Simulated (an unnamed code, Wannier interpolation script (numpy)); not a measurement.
# 1T OsBr2 monolayer: spin Hall conductivity from Wannier functions

Wanted: a Wannier model of 1T OsBr2 monolayer with spin–orbit coupling and its spin Hall conductivity.

Calculated with the unnamed code; PBE, plane waves, spinors with spin–orbit coupling; Wannier interpolation.

**1. The starting structure**

The cell holds 3 atoms: 1 Os and 2 Br. Its edges and angles: a = 3.622 Å, b = 3.622 Å, c = 16.050 Å, α = 90.0°, β = 90.0°, γ = 120.0°. own sheet built from covalent radii, 13 A of vacuum; start for a relaxation. Vacuum lies along c.

 

**2. Coarse relaxation**

The built sheet is only a guess, so atoms and in-plane cell are relaxed first, cheaply: no spin–orbit coupling and a coarse mesh. The height of the cell is held.

Input file input.yaml:

```yaml
crystal:
  lattice:
    - [3.62208, 0.0, 0.0]
    - [-1.81104, 3.136813, 0.0]
    - [0.0, 0.0, 16.05]
  atoms:
    - { symbol: Os, position: [0.0, 0.0, 0.5], spin: 2.0 }
    - { symbol: Br, position: [0.33333333, 0.66666667, 0.59490979] }
    - { symbol: Br, position: [0.66666667, 0.33333333, 0.40509021] }
magnetization:
  spin_polarized: true
kpoints:
  mp_grid: { grid: [6, 6, 1] }
scf:
  occupations: { method: fermi_dirac, width: 0.05 }
  max_iter: 100
hamiltonian:
  xc: pbe
relax:
  adjacent_minimum: "off"
  f_tol: 0.05
  max_steps: 40
  cell: { fix: [c, alpha, beta] }
```

On the command line:

```bash
$ dft run input.yaml --threads 4 --pin off --max-ram 10240MiB --backend cpu --events-out ev --progress --plain --runs-dir out
```

Numbers of over 12 decimals in the logs are rounded to 6 here.

Output:

```text
Engine: dft, aarch64-unknown-linux-gnu
Pseudopotentials: kind: paw
Pseudopotential: Os, paw, valence charge 16, recommended cutoff 420 eV (normal), Os.paw
Pseudopotential: Br, paw, valence charge 7, recommended cutoff 420 eV (normal), Br.paw
Functional definition: PBE
  parameter kappa = 0.804
  parameter beta = 0.066725
[...]
F+E_penalty+E_count = -16949.81400940 eV   max|allowed force component| = 1.162e-3 eV/Å   (the final SCF, on the basis selected at the relaxed cell)
  cell:  # Å, volume = 203.8782 Å³
    - [3.829857, 0.0, 0]
    - [-1.914929, 3.316754, 0]
    - [0, 0, 16.05]
  atoms:
    - { symbol: Os, position: [0, 0, 0.5] }
    - { symbol: Br, position: [0.333333, 0.666667, 0.578489] }
    - { symbol: Br, position: [0.666667, 0.333333, 0.421511] }
[key lines of the parts left out:]
SCF converged after 8 iterations
Magnetization: 0.0000 μB (15.0000 up, 15.0000 down)
Free energy (F): -16949.814009 eV
Fermi energy:    1.048894 eV
P = ⅓ Tr σ = 0.0014 GPa (0.014 kbar)
```

Elapsed: 7.2 s, on 4 threads of Arm Neoverse V1, shared host; peak memory 0.49 GiB; 24 s of CPU time.

Step by step:

```tsv
step	energy less that of the first step (eV)	largest force component (eV/Å)	pressure (GPa)	volume (Å³)
1	0.0000	1.2760	-0.61	182.36
2	-0.3302	0.0455	1.62	189.42
3	-0.4273	0.1785	0.20	204.71
4	-0.4304	0.0501	-0.09	204.00
5	-0.4307	0.0010	0.00	203.88
6*	-0.4320	0.0012	0.00	203.88
```

Relaxation steps marked * repeat the geometry before them on a plane-wave basis chosen anew for their cell, so energy and pressure can jump there.

The run keeps the 12 symmetry operations that it works with, so distortions that break them were not tested.

```tsv
cell as run	before	after	change
a (Å)	3.622	3.830	+5.7 %
b (Å)	3.622	3.830	+5.7 %
```

The atoms that moved most (Å, along periodic axes as changes of fractional coordinates times the final cell, across vacuum about the mean position):

```tsv
atom	dx	dy	dz	length
Br2	0.000	0.000	-0.264	0.264
Br3	0.000	0.000	0.264	0.264
```

The relaxed structure:

```cif
data_structure
_symmetry_space_group_name_H-M 'P 1'
_symmetry_Int_Tables_number 1
_cell_length_a 3.8299
_cell_length_b 3.8299
_cell_length_c 16.0500
_cell_angle_alpha 90.000
_cell_angle_beta 90.000
_cell_angle_gamma 120.000
_cell_volume 203.88
loop_
_atom_site_label
_atom_site_type_symbol
_atom_site_fract_x
_atom_site_fract_y
_atom_site_fract_z
_atom_site_occupancy
Os1 Os 0.00000 0.00000 0.50000 1
Br2 Br 0.33333 0.66667 0.57849 1
Br3 Br 0.66667 0.33333 0.42151 1
```

**3. Relaxation**

A finer mesh and a tighter force limit carry the relaxation on; a new start also renews the basis for the changed cell.

input.yaml, the sections that differ from step 2:

```yaml
crystal:
  lattice:
    - [3.8298572865, 0.0, 0.0]
    - [-1.9149286433, 3.316753703, 0.0]
    - [0.0, 0.0, 16.05]
  atoms:
    - { symbol: Os, position: [0.0, 0.0, 0.5], spin: 2.0 }
    - { symbol: Br, position: [0.3333333333, 0.6666666667, 0.5784889853] }
    - { symbol: Br, position: [0.6666666667, 0.3333333333, 0.4215110147] }
kpoints:
  mp_grid: { grid: [7, 7, 1] }
relax:
  adjacent_minimum: "off"
  f_tol: 0.01
  max_steps: 60
  cell: { fix: [c, alpha, beta] }
# magnetization, scf, hamiltonian: as in step 2
```

Output:

```text
[...]
Crystal: 3 atoms, lattice volume = 203.878 Å³
Basis set: ecut = 420 eV, 3977 PW (Γ), exchange–correlation on 54×54×216 points (8 copies of the dense FFT grid, shifted against one another)
Bands: 20, of which v1, the nominal top of the filled ones, is band 15 counted from 1 (14 counted from 0)
Symmetry: 12 space group operations
[...]
--- Relaxed structure (1 steps of the walk, 1 accepted, 1 SCFs on fresh bases) ---
[...]
cell:  # Å, volume = 203.8782 Å³
    - [3.829857, 2.886740659908453e-11, 0.0]
    - [-1.914929, 3.316754, 0.0]
    - [0.0, 0.0, 16.05]
  atoms:
    - { symbol: Os, position: [0.0, 0.0, 0.500000] }
    - { symbol: Br, position: [0.333333, 0.666667, 0.578489] }
    - { symbol: Br, position: [0.666667, 0.333333, 0.421511] }
[key lines of the parts left out:]
SCF converged after 6 iterations
Magnetization: 0.0000 μB (15.0000 up, 15.0000 down)
Free energy (F): -16949.814085 eV
Fermi energy:    1.026426 eV
P = ⅓ Tr σ = 0.0010 GPa (0.010 kbar)
```

Run time: 2.8 s. Hardware: 4 threads; peak memory 0.48 GiB; 9.7 s of CPU time.

Little changed from the start: no atom moved by 0.005 Å and no cell edge by 0.1 %.

The relaxations use PAW potentials, the runs below norm-conserving ones.

**4. SCF on spinors**

Without spin–orbit coupling the anomalous Hall conductivity of a collinear magnet vanishes, so the run uses two-component states. It also sets the energy scale for the windows of the Wannier step. With the coupling on, the direction of the moments lowers the symmetry and decides which components may be finite. A path through the zone is solved too, as a test for the model.

Starting order: parallel moments, majority spin along (0.00, 0.00, 1.00).

Input file input.yaml:

```yaml
crystal:
  lattice:
    - [3.8298572865, 0.0, 0.0]
    - [-1.9149286433, 3.316753703, 0.0]
    - [0.0, 0.0, 16.05]
  atoms:
    - { symbol: Os, position: [0.0, 0.0, 0.5], spin: 2.0, spin_axis: [0.0, 0.0, 1.0] }
    - { symbol: Br, position: [0.3333333333, 0.6666666667, 0.5784889853] }
    - { symbol: Br, position: [0.6666666667, 0.3333333333, 0.4215110147] }
kpoints:
  mp_grid: { grid: [6, 6, 1] }
  band_path:
    path:
      - [0.0, 0.0, 0.0]
      - [0.5, 0.0, 0.0]
      - [0.3333333333, 0.3333333333, 0.0]
      - [0.0, 0.0, 0.0]
    npoints: 15
scf:
  occupations: { method: fermi_dirac, width: 0.05 }
  n_extra_bands: 8
  max_iter: 120
hamiltonian:
  xc: pbe
  pseudopotentials: { kind: nc_fr }
magnetization:
  noncollinear: true
  spin_orbit: true
basis:
  ecutwfc: 810.0
output:
  write_bands: true
  eigenvalues: true
checkpoint:
  write: ck
```

Output:

```text
Warning: basis.ecutwfc = 810 eV is below the records' recommended 1006.821291 eV, and the density's cutoff is lower with it unless basis.ecutrho_ratio is high enough to keep the records' density cutoff: compare with a run at a higher cutoff
[...]
Crystal: 3 atoms, lattice volume = 203.878 Å³
Basis set: ecut = 810 eV, 10629 PW (Γ)
Bands: 38, of which v1, the nominal top of the filled ones, is band 30 counted from 1 (29 counted from 0)
Symmetry: 6 space group operations + 6 with time reversal
[...]
k-points: 7 of 36 (time reversal used)
Projection manifold: j_resolved (fully-relativistic pseudo-atomic orbitals)
[...]
Starting moments: Σ|m| = 2 μB on 1 of 3 sites
[...]
SCF iter   1: F=—  HF=-3613.977709 eV  |F-HF|=—  |Δ(HF+E_count)|=         —  Δρ=5.67e-2  dr2=3.13e0  dr2_m=1.50e0  ethr=3.10e-3  |M|=5.25e-2 ∫|m|=4.11e-1 μB  |m|>n=1.4e-1 m-floor=1.4e-1 τ_xc=0.0e0 mc-row=1.4e-1  β_m=0.30  ⟨swp⟩=15.6  Hψ=1961  notcnv=0
[...]
spin=Noncollinear: Resta preconditioning applied to the charge; magnetization (m_x, m_y, m_z) channels mix plain (no charge-response kernel on spin).
SCF iter   2: F=—  HF=-3613.623705 eV  |F-HF|=—  |Δ(HF+E_count)|=   3.54e-1  Δρ=4.10e-2  dr2=4.31e-1  dr2_m=7.86e-1  ethr=3.10e-3  |M|=5.97e-2 ∫|m|=3.17e-1 μB  |m|>n=1.3e-1 m-floor=1.3e-1 τ_xc=4.2e-3 mc-row=1.3e-1 uncertified=4  β_m=0.30  ⟨swp⟩=3.6  Hψ=528  notcnv=0  defer=8
[...]
SCF iter   7: F=—  HF=-3613.778316 eV  |F-HF|=—  |Δ(HF+E_count)|=   9.43e-3  Δρ=8.48e-3  dr2=3.87e-5  dr2_m=3.37e-2  ethr=4.05e-7  |M|=2.23e-2 ∫|m|=9.74e-2 μB  |m|>n=6.6e-2 m-floor=1.3e-1 τ_xc=2.2e-3 mc-row=1.3e-1 uncertified=27686  β_m=0.30  ⟨swp⟩=3.3  Hψ=571  notcnv=0  defer=6
[...]
spin-set hold released at iteration 7 (site moments contracting): the magnetisation degrees of freedom join the quasi-Newton model from the next iteration; the mixer history was flushed
SCF iter   8: F=—  HF=-3613.783636 eV  |F-HF|=—  |Δ(HF+E_count)|=   5.32e-3  Δρ=6.25e-3  dr2=1.58e-5  dr2_m=1.84e-2  ethr=1.29e-7  |M|=1.82e-2 ∫|m|=7.74e-2 μB  |m|>n=1.1e-1 m-floor=1.1e-1 τ_xc=1.6e-3 mc-row=1.1e-1 uncertified=28474  β_m=0.65  ⟨swp⟩=3.3  Hψ=598  notcnv=0  defer=6
[...]
SCF iter  15: F=-3613.790771 eV  HF=-3613.790771 eV  |F-HF|=3.64e-12  |Δ(HF+E_count)|=  2.52e-10  Δρ=1.03e-7  dr2=9.54e-12  dr2_m=8.76e-12  ethr=1.00e-12  |M|=6.59e-8 ∫|m|=3.61e-6 μB  |m|>n=0.0e0 m-floor=0.0e0 τ_xc=1.1e-10 mc-row=0.0e0  ⟨swp⟩=3.7  Hψ=757  notcnv=0
[...]
SCF 1 converged in 15 iterations: F = -3613.790771 eV  dr2 = 9.54e-12
NSCF: frozen V_eff on 46 k-points
SCF converged after 15 iterations
Magnetization: |M| = 0.0000 μB,  M = (+0.0000, -0.0000, +0.0000) μB
Absolute magnetization: 0.0000 μB (∫|m|)
  site 0: m = (+0.0000, -0.0000, +0.0000) μB, |m| = 0.0000 μB  (R = 1.05 Å)
  site 1: m = (-0.0000, +0.0000, +0.0000) μB, |m| = 0.0000 μB  (R = 1.05 Å)
  site 2: m = (+0.0000, -0.0000, +0.0000) μB, |m| = 0.0000 μB  (R = 1.05 Å)
Free energy (F): -3613.790771 eV
[...]
Internal energy: -3613.790770 eV  (E = F + TS)
E sigma→0 (E₀):  -3613.790770 eV
Entropy (-TS):   -0.000001 eV (-0.000 meV/atom)
Fermi energy:    1.130258 eV
[...]
--- Band table (eV; the first three rows and the last of 7) ---
  k-point 0: bands = [... 26 lower, -0.9467, -0.9467, 0.1025, 0.1025, 2.6060, 2.6060, 2.7392, 2.7392, ... 4 higher]
  k-point 1: bands = [... 26 lower, -0.5247, -0.5247, 0.4524, 0.4524, 1.7987, 1.7987, 2.4242, 2.4242, ... 4 higher]
  k-point 2: bands = [... 26 lower, -0.2563, -0.2563, 0.3584, 0.3584, 1.9363, 1.9363, 2.4139, 2.4139, ... 4 higher]
  k-point 6: bands = [... 26 lower, -0.1289, -0.1289, 0.3930, 0.3930, 2.0608, 2.0608, 2.1453, 2.1453, ... 4 higher]
```

Wall time 54 s (4 threads); peak memory 1.7 GiB.

This step gave:

| Property | Result |
| --- | --- |
| Fermi energy | 1.130 eV |
| gap, the smaller of mesh and path | 1.146 eV |
| magnetization | 0 μB |

The spin moment about the atom, smooth weight 0.5 Å wide vanishes on all atoms.

The moments are lost.

The cutoff lies under the one recommended for these potentials, to save time; total energies need not be converged at it.

**5. Topological invariants**

The run restarts from the converged density, follows the filled states over planes of the zone, and reads parities where the symmetry of the state allows it.

input.yaml, the sections that differ from step 4:

```yaml
kpoints:
  mp_grid: { grid: [6, 6, 1] }
checkpoint:
  read: ck
output:
  topological_invariants: true
# crystal, scf, hamiltonian, magnetization, basis: as in step 4
```

Output:

```text
[...]
Crystal: 3 atoms, lattice volume = 203.878 Å³
Basis set: ecut = 810 eV, 10629 PW (Γ)
Bands: 38, of which v1, the nominal top of the filled ones, is band 30 counted from 1 (29 counted from 0)
Symmetry: 6 space group operations + 6 with time reversal
[...]
k-points: 7 of 36 (time reversal used)
[...]
the run has no time-reversal symmetry; each plane has a Chern number C
  bands 30 and 31 are separated throughout the plane, as estimated from the states at the SCF's k-points
  smallest direct gap kept (no minimum is searched for): 1.1510 eV, known to 1.4e-3 eV, at k = (0.2205, 0.7795, 0.0000) in reciprocal vectors
  plane       C
  k3 = 0      0
[key lines of the parts left out:]
Converged-ψ floor refinement (derivative, response, wavefunction or occupation consumer): ⟨swp⟩=9.1  Hψ=1175  notcnv=0
SCF converged after 3 iterations
Magnetization: |M| = 0.0000 μB,  M = (-0.0000, -0.0000, +0.0000) μB
Free energy (F): -3613.790771 eV
Fermi energy:    1.130288 eV
```

Elapsed: 30 s, on 4 threads; peak memory 1.6 GiB; 1.9 min of CPU time.

Planes of the zone:

```tsv
normal	place	result
b3	centre	Chern number 0
```

All planes carry Chern number 0, so the filled bands give no quantised Hall current.

**6. Wannier functions**

Hall sums need up to millions of k-points, far too many to solve directly. Wannier functions carry the Hamiltonian from a coarse mesh to any point. States in the frozen window are kept exactly on the mesh, and the wide outer window gives the s and p orbitals states to project on.

Trial orbitals: Os 6s, Os 5d, Br 4s and Br 4p (28 spinor functions). The windows are counted from 1.09 eV, midway between the highest filled and the lowest empty state of the run before: outer to 10.0 eV above it, frozen to 1.8 eV.

input.yaml: that of step 5 with these lines changed.

```diff
@@ -25,3 +25,12 @@
   read: ck
+  post_process_only: true
 output:
-  topological_invariants: true
+  wannier:
+    kmesh: [4, 4, 1]
+    projections:
+      - { species: Os, l: s, shell: 6 }
+      - { species: Os, l: d, shell: 5 }
+      - { species: Br, l: s, shell: 4 }
+      - { species: Br, l: p, shell: 4 }
+    seedname: w
+    disentanglement: { window: [-17.16, 11.09], frozen_window: [-17.16, 2.86] }
```

Output:

```text
[...]
Crystal: 3 atoms, lattice volume = 203.878 Å³
Basis set: ecut = 810 eV, 10629 PW (Γ)
Bands: 38, of which v1, the nominal top of the filled ones, is band 30 counted from 1 (29 counted from 0)
Symmetry: 6 space group operations + 6 with time reversal
[...]
k-points: 7 of 36 (time reversal used)
Projection manifold: j_resolved (fully-relativistic pseudo-atomic orbitals)
[...]
SCF 1: post-processed at a frozen density
[...]
WARN: eigensolver did not converge (k=0): 4 band(s) unlocked after 20 sweeps at ethr=1.26e-12 eV (storage-precision floor; scheduled 1.00e-12 eV) (lowest unlocked band 34, counted from 0; max residual 9.56e-3 eV among the unlocked bands, 9.56e-3 eV over every band; other slots of this pass that fall short are told together in one closing line; warning suppressed until the next SCF loop or pass starts)
WARN: eigensolver did not converge in 6 slots of this pass, the one above among them; of largest residual over every band (k=0): 4 band(s) unlocked (lowest unlocked band 34, counted from 0; max residual 9.56e-3 eV among the unlocked bands, 9.56e-3 eV over every band); of lowest unlocked band (k=0): band 34
the Wannier pass solved 6 of the 16 points of its mesh, and has the states at the others by symmetry: states obtained by the crystal's operations at points that were solved too leave a residual of 3.19e-13 eV (read by the count's bands and the next), within 1.67e-5 eV
[...]
post-processed at a frozen density (a non-self-consistent diagonalisation pass)
Frozen density: held to its close (this run's Kohn–Sham map moves it by 1.019 times the closing residual that it is held to, a close tighter than 2.5e-8 e/Å³ being held as that figure; up to 4 times is held)
Magnetization: |M| = 0.0000 μB,  M = (+0.0000, -0.0000, +0.0000) μB
Absolute magnetization: 0.0000 μB (∫|m|)
  site 0: m = (-0.0000, -0.0000, +0.0000) μB, |m| = 0.0000 μB  (R = 1.05 Å)
  site 1: m = (+0.0000, -0.0000, +0.0000) μB, |m| = 0.0000 μB  (R = 1.05 Å)
  site 2: m = (-0.0000, +0.0000, +0.0000) μB, |m| = 0.0000 μB  (R = 1.05 Å)
Free energy (F): -3613.790771 eV
[...]
Internal energy: -3613.790770 eV  (E = F + TS)
E sigma→0 (E₀):  -3613.790770 eV
Entropy (-TS):   -0.000001 eV (-0.000 meV/atom)
Fermi energy:    1.130258 eV
[...]
--- Band table (eV; the first three rows and the last of 7) ---
  k-point 0: bands = [... 26 lower, -0.9467, -0.9467, 0.1025, 0.1025, 2.6060, 2.6060, 2.7392, 2.7392, ... 4 higher]
  k-point 1: bands = [... 26 lower, -0.5247, -0.5247, 0.4524, 0.4524, 1.7987, 1.7987, 2.4242, 2.4242, ... 4 higher]
  k-point 2: bands = [... 26 lower, -0.2563, -0.2563, 0.3584, 0.3584, 1.9363, 1.9363, 2.4139, 2.4139, ... 4 higher]
  k-point 6: bands = [... 26 lower, -0.1289, -0.1289, 0.3930, 0.3930, 2.0608, 2.0608, 2.1453, 2.1453, ... 4 higher]
```

Elapsed: 75 s, on 4 threads; peak memory 1.9 GiB.

The run warns that some states missed the solver's threshold; the test on the path below shows whether that reached the model.

The run wrote the overlaps, projections and energies for the next step.

[end of part 1 of 2]

[Logs and program files are shortened in this print: banners, set-up blocks, solver, clock and traceback lines can be left out without a mark of their own.]

[Logs are printed without paths, hosts, clocks, repeated set-up lines and the standing remarks that a program may print on its own settings, such as how far it seeks lower states.]

[Hosts, paths, dates, database ids (printed as entryN), source tags and the programs' standing remarks are cut or masked in the printed files.]

[Where a cell is said to come from a database of computed structures, the database is the Materials Project.]

[Lattice constants of own cells that a recipe calls measured were typed without a cited source.]
